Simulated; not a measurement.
# 1T-SrClI bilayer (AB) in a perpendicular field, part 2 of 4

What dipole does a perpendicular field induce in the 1T-SrClI bilayer (AB), and does the gap follow? A positive field points along +c.

Plane-wave DFT, PBE-D3(BJ), built-in PAW (the session's first sound run).

So far, gap on the k-mesh (eV): step 2 (relaxation) 3.49.

## (3) Atoms held, field 0, start network

A sawtooth potential applies the field, turning back in the middle of the vacuum. With the dipole correction the typed value is the field outside the slab. The induced dipole is small, so the SCF threshold is tight.

The cell differs from the one that the last finished run ended in (c 52.015 → 27.403 Å).

Contents of input.yaml:

```yaml
crystal:
  lattice:
    - [4.5609539516, 0.0, 0.0]
    - [-2.2804769758, 3.9499019876, 0.0]
    - [0.0, 0.0, 27.4031543806]
  atoms:
    - { symbol: I, position: [0.6666666667, 0.3333333333, 0.3284293434] }
    - { symbol: Sr, position: [0.0, 0.0, 0.3986152414] }
    - { symbol: Cl, position: [0.3333333333, 0.6666666667, 0.4452228742] }
    - { symbol: I, position: [0.0, 0.0, 0.5543476705] }
    - { symbol: Sr, position: [0.3333333333, 0.6666666667, 0.6240356841] }
    - { symbol: Cl, position: [0.6666666667, 0.3333333333, 0.6715706566] }
kpoints:
  mp_grid: { grid: [12, 12, 1] }
  band_path:
    path: [[0, 0, 0], [0.5, 0, 0], [0.33333333, 0.33333333, 0], [0, 0, 0]]
    npoints: 16
hamiltonian:
  xc: pbe
  dispersion: d3bj
scf:
  occupations: { method: fermi_dirac, width: 0.05 }
  convergence: { dr2_threshold: 1.0e-10 }
efield:
  axis: 3
  dipole_correction: true
  ramp_position: 0.97
  ramp_width: 0.06
  amplitude: 0
output:
  dos: { projected: true, e_range: [-6, 5] }
  bader: true
  write_potential: true
  write_density: true
  volumetric_format: npy
  elf: true
```

On the command line:

```sh
dft run input.yaml --threads 4 --pin off --max-ram 6144MiB --backend cpu --events-out ev --progress --plain --runs-dir out
```

Numbers of over 12 decimals in the logs are rounded to 6 here.

Log:

```text
[...]
Crystal: 6 atoms, lattice volume = 493.677 Å³
Basis set: ecut = 420 eV, 9685 PW (Γ)
Bands: 41, of which v1, the nominal top of the filled ones, is band 34 counted from 1 (33 counted from 0)
Symmetry: 6 space group operations
[...]
k-points: 19 of 144 (time reversal used)
[...]
SCF iter   1: F=—  HF=-24286.864337 eV  |F-HF|=—  |Δ(HF+E_count)|=         —  Δρ=6.23e-4  dr2=1.98e-2  ethr=1.77e-3  p=0.089 e·Å  D=3.27e-2 V/Å  ΔV_dip=-0.90 eV  dr2_dipole=7.81e-3  V_vac-E_F(+/−)=4.04/4.93 eV  ⟨swp⟩=18.3  Hψ=5838  notcnv=0
efield: sawtooth ramp at fractional position 0.9700 (set: `efield.ramp_position`, or a place that a band, a saddle search or an elastic batch's reference lends), width 0.0600; the density the first Hamiltonian is built on has a dipole p = 0.089 e·Å; the dipole correction subtracts the counter field D = 3.27e-2 V/Å, which shifts the + side's vacuum level by -0.90 eV against the − side's; the planar-averaged density in the ramp window peaks in size at 7.0e-6 e/Å³
[...]
SCF iter   2: F=—  HF=-24286.864608 eV  |F-HF|=—  |Δ(HF+E_count)|=   2.71e-4  Δρ=7.04e-4  dr2=7.94e-3  ethr=2.91e-5  p=0.153 e·Å  D=5.62e-2 V/Å  ΔV_dip=-1.54 eV  dr2_dipole=1.49e-4  V_vac-E_F(+/−)=3.64/5.18 eV  ⟨swp⟩=3.9  Hψ=1826  notcnv=0  defer=38
[...]
SCF iter  10: F=-24286.863506 eV  HF=-24286.863506 eV  |F-HF|=1.82e-11  |Δ(HF+E_count)|=  9.50e-10  Δρ=6.77e-8  dr2=3.03e-11  ethr=1.00e-12  p=0.162 e·Å  D=5.94e-2 V/Å  ΔV_dip=-1.63 eV  dr2_dipole=6.52e-14  V_vac-E_F(+/−)=3.58/5.21 eV  ⟨swp⟩=15.4  Hψ=3175  notcnv=0
SCF 1 converged in 10 iterations: F = -24286.863506 eV  dr2 = 3.03e-11
[...]
NSCF: frozen V_eff on 49 k-points
efield: sawtooth ramp at fractional position 0.9700 (kept from the solve that this one continues, or follows in the run), width 0.0600; the density the first Hamiltonian is built on has a dipole p = 0.162 e·Å; the dipole correction subtracts the counter field D = 5.94e-2 V/Å, which shifts the + side's vacuum level by -1.63 eV against the − side's; the planar-averaged density in the ramp window peaks in size at 4.4e-6 e/Å³
[...]
SCF converged after 10 iterations
Free energy (F): -24286.863506 eV
[...]
Internal energy: -24286.863506 eV  (E = F + TS)
E sigma→0 (E₀):  -24286.863506 eV
Fermi energy:    0.209244 eV
Dipole field:    D = 0.059367 V/Å  (p = 0.161967 e·Å, saw-weighted, corrected)
Work function:   Φ+ = 3.5803 eV   Φ− = 5.2072 eV
Levels:          The Fermi level and band energies are counted from a zero that moves with the ramp; work functions are not
[...]
--- Band table (eV; the first three rows and the last of 19) ---
  k-point 0: bands = [... 30 lower, -2.5109, -2.1565, -1.5419, -1.5419, 1.9488, 2.8158, 2.8449, 2.8449, ... 3 higher]
  k-point 1: bands = [... 30 lower, -2.5375, -2.1473, -1.6570, -1.5699, 2.0708, 2.6787, 2.9264, 2.9951, ... 3 higher]
  k-point 2: bands = [... 30 lower, -2.6060, -2.1686, -1.9023, -1.6428, 2.2901, 2.5895, 3.1152, 3.1511, ... 3 higher]
  k-point 18: bands = [... 30 lower, -3.0583, -2.5125, -2.4155, -2.1387, 2.7714, 3.0954, 3.5188, 3.6913, ... 3 higher]
--- Bader charges: 6 sites ---
  site symbol  charge [e]  shift [e]
     0      I     -0.7244     0.0000
     1     Sr      1.5393     0.0000
     2     Cl     -0.8218     0.0000
     3      I     -0.7177     0.0000
     4     Sr      1.5418     0.0000
     5     Cl     -0.8172     0.0000
  estimated error of the sums over rays = 4.0e-4 e
```

It took 56 s on 4 threads of Arm Neoverse N1, shared host; peak memory 1.3 GiB; 3.7 min of CPU time.

The column dr2 measures how far the density is from self-consistency, as an energy; F and HF (Harris–Foulkes) agree once it is small.

This step gave:

- gap on the k-mesh: 3.491 eV
- dipole along the normal: 0.1620 e·Å
- gap along the path: 3.491 eV
- smallest direct gap along the path: 3.491 eV
- step between the vacuum levels: -1.627 eV
- ionisation energy, upper face: 5.331 eV
- electron affinity, upper face: 1.841 eV
- ionisation energy, lower face: 6.958 eV
- gap, the smaller of path and mesh: 3.491 eV

Running mean over a fixed 2.7 Å (it still follows the layers) of the planar mean; the ramp of the sawtooth is left out. Table of electron's electrostatic potential energy less the Fermi level by z:

z (Å), electron's electrostatic potential energy less the Fermi level (eV) and a bar from the least value:
```
      3.5       5.21 ##############################
      4.0       5.21 ##############################
      4.5       5.21 ##############################
      5.0       5.21 ##############################
      5.5       5.20 ##############################
      6.0       5.17 ##############################
      6.5       5.02 ##############################
      7.0       4.44 ############################
      7.5       3.45 ##########################
      8.0       2.39 #######################
      8.5       1.14 ####################
      9.0      -0.13 #################
      9.5      -2.29 ###########
     10.0      -4.28 ######
     10.5      -5.23 ####
     11.0      -5.80 ##
     11.5      -5.76 ##
     12.0      -4.31 ######
     12.5      -1.61 #############
     13.0       0.17 #################
     13.5       0.91 ###################
     14.0       1.25 ####################
     14.5       0.57 ##################
     15.0      -0.56 ################
     15.5      -2.38 ###########
     16.0      -4.67 #####
     16.5      -5.87 ##
     17.0      -6.54 #
     17.5      -6.75 
     18.0      -5.92 ##
     18.5      -3.39 ########
     19.0      -0.88 ###############
     19.5       0.83 ###################
     20.0       2.39 #######################
     20.5       3.30 #########################
     21.0       3.53 ##########################
     21.5       3.57 ##########################
     22.0       3.58 ##########################
     22.5       3.58 ##########################
     23.0       3.58 ##########################
     23.5       3.58 ##########################
     24.0       3.58 ##########################
```

The density of states has structure finer than the step of the table below, so its rows give means over 0.2 eV, whole bins alone (the curve runs from -6 to 3.21 eV). Peaks (eV: height): -4.90: 27.0, -4.73: 17.0, -4.21: 34.8, -4.07: 46.0, -3.60: 15.7, -3.22: 34.0, -2.31: 21.5.

Table of density of states by energy, zero at the Fermi level of the run, which the smearing sets inside the gap; means over each step:

| energy (eV) | density of states (states/eV a cell) |
| --- | --- |
| -5.6 | 0 |
| -5.4 | 1.54 |
| -5.2 | 7.15 |
| -5.0 | 7.80 |
| -4.8 | 13.0 |
| -4.6 | 2.78 |
| -4.4 | 5.92 |
| -4.2 | 14.3 |
| -4.0 | 9.68 |
| -3.8 | 0 |
| -3.6 | 6.04 |
| -3.4 | 3.01 |
| -3.2 | 14.9 |
| -3.0 | 5.54 |
| -2.8 | 7.72 |
| -2.6 | 2.31 |
| -2.4 | 8.46 |
| -2.2 | 8.63 |
| -2.0 | 3.83 |
| -1.8 | 1.69 |
| -1.6 | 0 |
| -1.4 | 0 |
| -1.2 | 0 |
| -1.0 | 0 |
| -0.8 | 0 |
| -0.6 | 0 |
| -0.4 | 0 |
| -0.2 | 0 |
| 0.0 | 0 |
| 0.2 | 0 |
| 0.4 | 0 |
| 0.6 | 0 |
| 0.8 | 0 |
| 1.0 | 0 |
| 1.2 | 0 |
| 1.4 | 0 |
| 1.6 | 0 |
| 1.8 | 1.62 |
| 2.0 | 3.64 |
| 2.2 | 3.73 |
| 2.4 | 2.67 |
| 2.6 | 1.59 |
| 2.8 | 7.50 |
| 3.0 | 7.04 |

Projected DOS per atom over height of the atomic layer and energy from the Fermi level. Layers: I Sr Cl I Sr Cl from below.

Values in states/eV, 22 rows by 6 columns, each cell a mean:
```
0.1 0.3 0.1 0.1 0.4 0.1
0.0 0.1 0.0 0.1 0.4 0.0
0.0 0.0 0.0 0.1 0.3 0.0
0.0 0.0 0.0 0.0 0.2 0.0
0.0 0.0 0.0 0.0 0.0 0.0
0.0 0.0 0.0 0.0 0.0 0.0
0.0 0.0 0.0 0.0 0.0 0.0
0.0 0.0 0.0 0.0 0.0 0.0
0.0 0.0 0.0 0.0 0.0 0.0
0.0 0.0 0.0 0.0 0.0 0.0
0.0 0.0 0.0 0.0 0.0 0.0
0.2 0.0 0.0 0.0 0.0 0.0
3.8 0.0 0.1 0.0 0.0 0.0
6.0 0.1 0.4 0.1 0.0 0.0
2.6 0.1 0.4 2.6 0.0 0.1
0.3 0.1 0.9 6.5 0.1 0.4
0.2 0.0 0.7 1.8 0.1 0.2
0.3 0.1 8.0 1.3 0.0 0.3
0.1 0.3 3.1 0.5 0.0 1.5
0.0 0.0 0.1 0.4 0.2 8.4
0.0 0.0 0.0 0.2 0.3 2.8
0.0 0.0 0.0 0.0 0.0 0.0
```
Columns: height of the atomic layer (Å) from 9 to 18.4 (not evenly spaced); rows upwards: energy from the Fermi level (eV) from -5.96 to 3.22.

Electronic bands along the path, in eV, zero at the Fermi level of the run, which the smearing sets inside the gap:

| point | band 31 | band 32 | band 33 | band 34 | band 35 | band 36 | band 37 | band 38 |
| --- | --- | --- | --- | --- | --- | --- | --- | --- |
| Γ | -2.72 | -2.37 | -1.75 | -1.75 | 1.74 | 2.61 | 2.64 | 2.64 |
| halfway | -2.90 | -2.54 | -2.25 | -1.94 | 2.04 | 2.59 | 2.90 | 3.21 |
| M | -3.04 | -2.93 | -2.31 | -2.11 | 1.76 | 2.71 | 3.40 | 3.77 |
| halfway | -3.23 | -2.85 | -2.38 | -2.29 | 2.11 | 3.05 | 3.14 | 3.55 |
| K | -3.27 | -2.72 | -2.62 | -2.35 | 2.56 | 2.89 | 3.31 | 3.48 |
| halfway | -3.02 | -2.61 | -2.25 | -2.08 | 2.26 | 2.65 | 2.91 | 3.17 |
| Γ | -2.72 | -2.37 | -1.75 | -1.75 | 1.74 | 2.61 | 2.64 | 2.64 |

Valence density in the ca plane at fractional y = 0.000, with atoms of Sr and I within 0.2 Å of it. It is the smooth field of the valence electrons, not physical close to the nuclei.

Ten steps, logarithmic in the rise over the least value, from '0' (0 e/Å³) to '9' (16 e/Å³), each cell a mean:
```
00000000000000000000003565641000124799632100
00000000000000000000001355431000013466431000
00000000000000000000001123210000011233221000
00000000000000000001111001000000000111110000
00000000000000000011111000011100000000000011
00000000000000000112211000011100000000000111
00000000000000000011111000011100000000000011
00000000000000000011111000001000000011100000
00000000000000000000111111110000001222211000
00000000000000000000001244320000012344321000
00000000000000000000002466531000023688532100
00000000000000000000013555642000124799742100
```
Columns run along c (16.0 Å, from fractional 0.07 to 0.66 of the cell), rows up along a (4.6 Å). Atoms in or near the plane, at fractional coordinates: Sr at (0.40, 0.00), I at (0.55, 0.00).

ELF in the ca plane at fractional y = 0.000, with atoms of Sr and I within 0.2 Å of it. It is the smooth field of the valence electrons, not physical close to the nuclei.

Ten even steps from '0' (0.00) to '9' (0.85), each cell a mean:
```
00000000000000000000016964895001798522578730
00000000000000000011103899971000588766788510
00000000000000001245421256410000168888885200
00000000000000024678763100013420026888751000
00000000000000135788886200256651001344310000
00000000000000246889987410367763000000000001
00000000000000246889987300367762000112100001
00000000000000135688875100135541013677520000
00000000000000012456641123101210047888873100
00000000000000000122211699840000378877887300
00000000000000000000005998993001698644678620
00000000000000000000017941795002797433478730
```
Columns run along c (16.0 Å, from fractional 0.07 to 0.66 of the cell), rows up along a (4.6 Å). Atoms in or near the plane, at fractional coordinates: Sr at (0.40, 0.00), I at (0.55, 0.00).

Electrostatic potential energy in the ca plane at fractional y = 0.000, with atoms of Sr and I within 0.2 Å of it. With pseudopotentials it is smooth inside the atoms' cores, unlike the true potential.

Ten even steps from '0' (-29 eV) to '9' (5 eV), each cell a mean:
```
99999999999999998730000378998636973589999999
99999999999999998751002678999843334789999999
99999999999999999876556789999976557888889999
99999999999999999988778899999998888888888999
99999999999999988999889999999999998887788899
99999999999999888899999999999999998877778899
99999999999999888999999999999999998877788899
99999999999999999988888899999999998888888999
99999999999999999887667889999987778888888999
99999999999999999864224789999863335888899999
99999999999999998740000478999734753689999999
99999999999999998620000378998638983589999999
```
Columns run along c (16.0 Å, from fractional 0.13 to 0.71 of the cell; values clipped at the 3rd and 97th percentile), rows up along a (4.6 Å). Atoms in or near the plane, at fractional coordinates: Sr at (0.40, 0.00), I at (0.55, 0.00).

The gap is 3.49 eV, with the valence edge 5.33 eV and the conduction edge 1.84 eV under the upper vacuum level. Spin-orbit coupling, left out in this run, matters for the bands of elements this heavy.

## (4) Single point, field 0.1 V/Å

Changes to input.yaml since step 3:

```diff
@@ -26,8 +26,6 @@
   dipole_correction: true
-  ramp_position: 0.97
-  ramp_width: 0.06
-  amplitude: 0
+  ramp_position: 0.9533
+  ramp_width: 0.0799
+  amplitude: 0.1
 output:
-  dos: { projected: true, e_range: [-6, 5] }
-  bader: true
   write_potential: true
@@ -35,2 +33 @@
   volumetric_format: npy
-  elf: true
```

Log:

```text
[...]
Crystal: 6 atoms, lattice volume = 493.677 Å³
Basis set: ecut = 420 eV, 9685 PW (Γ)
Bands: 41, of which v1, the nominal top of the filled ones, is band 34 counted from 1 (33 counted from 0)
Symmetry: 6 space group operations
[...]
k-points: 19 of 144 (time reversal used)
[...]
k-point 0: bands = [... 30 lower, -2.4558, -2.2784, -1.6865, -1.6865, 2.0775, 2.8375, 2.9375, 2.9375, ... 3 higher]
  k-point 1: bands = [... 30 lower, -2.4827, -2.2707, -1.8002, -1.7146, 2.2062, 2.7594, 3.0191, 3.0199, ... 3 higher]
  k-point 2: bands = [... 30 lower, -2.5521, -2.3081, -2.0379, -1.7880, 2.4139, 2.7079, 3.0956, 3.2440, ... 3 higher]
  k-point 18: bands = [... 30 lower, -3.0242, -2.6452, -2.5560, -2.2886, 2.8614, 3.2060, 3.5481, 3.6563, ... 3 higher]
[key lines of the parts left out:]
SCF converged after 12 iterations
Free energy (F): -24286.883916 eV
Fermi energy:    0.184428 eV
Dipole field:    D = 0.090259 V/Å  (p = 0.246248 e·Å, saw-weighted, corrected)
```

It took 48 s on 4 threads; peak memory 1.2 GiB; 3.2 min of CPU time.

The dipole is 0.246 e·Å, 0.0843 e·Å from its value without field, and the gap 3.744 eV.

## (5) Atoms held, field -0.1 V/Å

Changes to input.yaml since step 4:

```diff
@@ -28,3 +28,3 @@
   ramp_width: 0.0799
-  amplitude: 0.1
+  amplitude: -0.1
 output:
```

Log:

```text
[...]
Crystal: 6 atoms, lattice volume = 493.677 Å³
Basis set: ecut = 420 eV, 9685 PW (Γ)
Bands: 41, of which v1, the nominal top of the filled ones, is band 34 counted from 1 (33 counted from 0)
Symmetry: 6 space group operations
[...]
k-points: 19 of 144 (time reversal used)
[...]
k-point 0: bands = [... 30 lower, -2.5886, -2.0512, -1.4199, -1.4199, 1.7821, 2.7293, 2.7293, 2.7518, ... 3 higher]
  k-point 1: bands = [... 30 lower, -2.6148, -2.0401, -1.5362, -1.4478, 1.8977, 2.5705, 2.8107, 2.9240, ... 3 higher]
  k-point 2: bands = [... 30 lower, -2.6824, -2.0500, -1.7872, -1.5204, 2.1272, 2.4481, 3.0353, 3.0658, ... 3 higher]
  k-point 18: bands = [... 30 lower, -3.1144, -2.3982, -2.2956, -2.0117, 2.6558, 2.9598, 3.4181, 3.7467, ... 3 higher]
[key lines of the parts left out:]
SCF converged after 12 iterations
Free energy (F): -24286.851522 eV
Fermi energy:    0.204030 eV
Dipole field:    D = 0.028474 V/Å  (p = 0.077684 e·Å, saw-weighted, corrected)
```

The job ended after 49 s (4 threads; peak memory 1.2 GiB; 3.2 min of CPU time).

The dipole is 0.0777 e·Å, -0.0843 e·Å from its value without field, and the gap 3.202 eV.

## (6) Atoms held, field 0.5 V/Å

Changes to input.yaml since step 5:

```diff
@@ -26,5 +26,5 @@
   dipole_correction: true
-  ramp_position: 0.9533
-  ramp_width: 0.0799
-  amplitude: -0.1
+  ramp_position: 0.8937
+  ramp_width: 0.1991
+  amplitude: 0.5
 output:
```

Log:

```text
[...]
Crystal: 6 atoms, lattice volume = 493.677 Å³
Basis set: ecut = 420 eV, 9685 PW (Γ)
Bands: 41, of which v1, the nominal top of the filled ones, is band 34 counted from 1 (33 counted from 0)
Symmetry: 6 space group operations
[...]
k-points: 19 of 144 (time reversal used)
[...]
k-point 0: bands = [... 30 lower, -2.2404, -2.2404, -2.1856, -2.1856, 2.3225, 2.7643, 2.9670, 3.2423, ... 3 higher]
  k-point 1: bands = [... 30 lower, -2.3201, -2.3036, -2.2706, -2.2123, 2.4706, 2.8455, 3.0321, 3.1014, ... 3 higher]
  k-point 2: bands = [... 30 lower, -2.5480, -2.4522, -2.3471, -2.2836, 2.7063, 2.8611, 3.0509, 3.1447, ... 3 higher]
  k-point 18: bands = [... 30 lower, -3.0970, -2.8743, -2.8497, -2.7838, 3.1864, 3.2275, 3.6492, 3.7751, ... 3 higher]
[key lines of the parts left out:]
SCF converged after 12 iterations
Free energy (F): -24287.049878 eV
Fermi energy:    0.067227 eV
Dipole field:    D = 0.213964 V/Å  (p = 0.583742 e·Å, saw-weighted, corrected)
```

Elapsed: 49 s, on 4 threads; peak memory 1.1 GiB.

The dipole is 0.584 e·Å, 0.422 e·Å from its value without field, and the gap 4.487 eV.

## (7) Atoms held, field -0.3 V/Å

Changes to input.yaml since step 6:

```diff
@@ -26,6 +26,8 @@
   dipole_correction: true
-  ramp_position: 0.8937
-  ramp_width: 0.1991
-  amplitude: 0.5
+  ramp_position: 0.9507
+  ramp_width: 0.0852
+  amplitude: -0.3
 output:
+  dos: { projected: true, e_range: [-6, 5] }
+  bader: true
   write_potential: true
@@ -33 +35,2 @@
   volumetric_format: npy
+  elf: true
```

Log:

```text
[...]
Crystal: 6 atoms, lattice volume = 493.677 Å³
Basis set: ecut = 420 eV, 9685 PW (Γ)
Bands: 41, of which v1, the nominal top of the filled ones, is band 34 counted from 1 (33 counted from 0)
Symmetry: 6 space group operations
[...]
k-points: 19 of 144 (time reversal used)
[...]
k-point 18: bands = [... 30 lower, -3.1857, -2.1440, -2.0335, -1.7383, 2.4392, 2.7018, 3.2226, 3.8435, ... 3 higher]
--- Bader charges: 6 sites ---
  site symbol  charge [e]  shift [e]
     0      I     -0.7125     0.0000
     1     Sr      1.5363     0.0000
     2     Cl     -0.8254     0.0000
     3      I     -0.7112     0.0000
     4     Sr      1.5384     0.0000
     5     Cl     -0.8255     0.0000
  estimated error of the sums over rays = 4.4e-4 e
[key lines of the parts left out:]
SCF converged after 12 iterations
Free energy (F): -24286.852854 eV
Fermi energy:    0.165745 eV
Dipole field:    D = -0.033370 V/Å  (p = -0.091041 e·Å, saw-weighted, corrected)
```

Run time: 60 s. Hardware: 4 threads; peak memory 1.3 GiB; 3.9 min of CPU time.

The dipole is -0.0910 e·Å, -0.253 e·Å from its value without field, and the gap 2.569 eV.

[end of part 2 of 4]

[Logs are printed without paths, hosts, clocks, repeated set-up lines and the standing remarks that a program may print on its own settings, such as how far it seeks lower states.]

[Hosts, paths, dates, database ids (printed as entryN), source tags and the programs' standing remarks are cut or masked in the printed files.]

[Maps of the electrostatic potential energy from the program leave out the sawtooth potential of an applied field or a dipole correction, so their vacuum need not be flat; planar profiles and work functions include it.]

[The density of states shown here was stored with 400 of the rows of the run's finer table, so its peaks can read low, often by over a quarter, or be missed, and its means over a window can be off by a tenth or more.]
